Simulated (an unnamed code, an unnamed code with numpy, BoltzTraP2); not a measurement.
# KYSe2 (invented, CuAu-ordered zincblende type): Seebeck coefficient, 600 K against p-type doping, fitted and tested on a withheld row

System: KYSe2 (invented, CuAu-ordered zincblende type), 1 K, 1 Y and 2 Se in the cell, space group P-4m2. Cell as run: a = 4.375, b = 4.375, c = 7.556 Å, angles 90.0, 90.0, 90.0°, 4 atoms. From the study “Carriers in KYSe2 (invented, CuAu-ordered zincblende type)”.

Method: DFT LDA, scalar-relativistic, plane waves, PAW (unnamed code). Settings shared by all rows: cutoff 420 eV. At 300 K and 1e18 cm⁻³ the electrons give a Lorenz number of 2.80e-8 V²/K², against 1.86e-8 for one parabolic band: non-parabolic or further bands raise it, and so does an edge that the interpolation resolves poorly, so the value is rough. The order of the valleys is fragile: by their volume potentials in LDA the M valley drops below the Γ valley at a volume change of about -3.6 %. Semilocal functionals usually give gaps that are too small, and light masses that are too light along with them. Spin–orbit coupling is left out, which can shift and split bands of the heavier elements.

Boltzmann transport in rigid bands with a constant relaxation time, without phonon drag. Mean of the diagonal.

Results; the value marked ? is withheld:

```csv
p-type doping (cm⁻³),"Seebeck coefficient, 600 K (μV/K)"
1.000e17,979.1
1.000e18,780.6
3.000e18,686.0
1.000e19,?
3.000e19,487.9
1.000e20,385.1
3.000e20,292.9
1.000e21,198.3
```

Q: What Seebeck coefficient, 600 K should the row at p-type doping = 1.000e19 cm⁻³ hold? Fit a suitable law to the other rows.

**Law.** For a non-degenerate semiconductor the Seebeck coefficient moves by (k/e) ln 10 = 198 μV/K for each decade of carriers, a straight line in log10 n. Only rows with |S| over 200 μV/K (a picked bound, near the onset of degeneracy) and past any maximum of |S| are used. In symbols, S = c0 + c1 log10 n, with Seebeck coefficient, 600 K in μV/K.

**Fit.** Least squares on 6 rows: the means are 18.9052 for log10 n and 601.933 for the value; the sums about the means are Sxx = 8.62863 and Sxy = -1704.64. So c1 = Sxy/Sxx = -197.556 and c0 = 601.933 − c1 × 18.9052 = 4336.76.

```csv
p-type doping (cm⁻³),log10 n,computed,fit,computed − fit
1.000e17,17,979.1,978.31,0.79
1.000e18,18,780.6,780.75,-0.15
3.000e18,18.477,686.0,686.52,-0.52
3.000e19,19.477,487.9,488.96,-1.06
1.000e20,20,385.1,385.64,-0.54
3.000e20,20.477,292.9,291.41,1.49
```

The slope is -198 μV/K a decade, 100 % of the non-degenerate 198.

**Prediction.** At p-type doping = 1.000e19 cm⁻³, log10 n = 19, so the law predicts 583.20 μV/K. The computed value is 582.3 μV/K, 0.90 below the prediction (0.2 % of it). The row lies between fitted rows, so this is an interpolation. The miss is about equal to the rms residual of the fit, 0.87.

Measured cost of this study's runs, whether or not they are used above (unnamed code, LDA, KYSe2, 4 atoms, cutoff 420 eV), all on 2 threads of Arm Neoverse N1, shared host:

| run | k-mesh | dense mesh | runs | wall time |
| --- | --- | --- | --- | --- |
| SCF | 4×4×4 | – | 1 | 7.2 s |
| cell relaxation | 4×4×4 | – | 1 | 77 s |
| cell relaxation | 6×6×4 | – | 3 | 34 to 41 s each |
| SCF, dense-mesh levels and bands, from a saved state | 6×6×4 | 14×14×8 | 1 | 80 s |
| SCF and states at listed k-points, from a saved state | 6×6×4 | – | 1 | 84 s |

[Launcher and loader lines and one remark on files are left out of these logs.]

[Logs are printed without paths, hosts, clocks, repeated set-up lines and the standing remarks that a program may print on its own settings, such as how far it seeks lower states.]

[Hosts, paths, dates, database ids (printed as entryN), source tags and the programs' standing remarks are cut or masked in the printed files.]
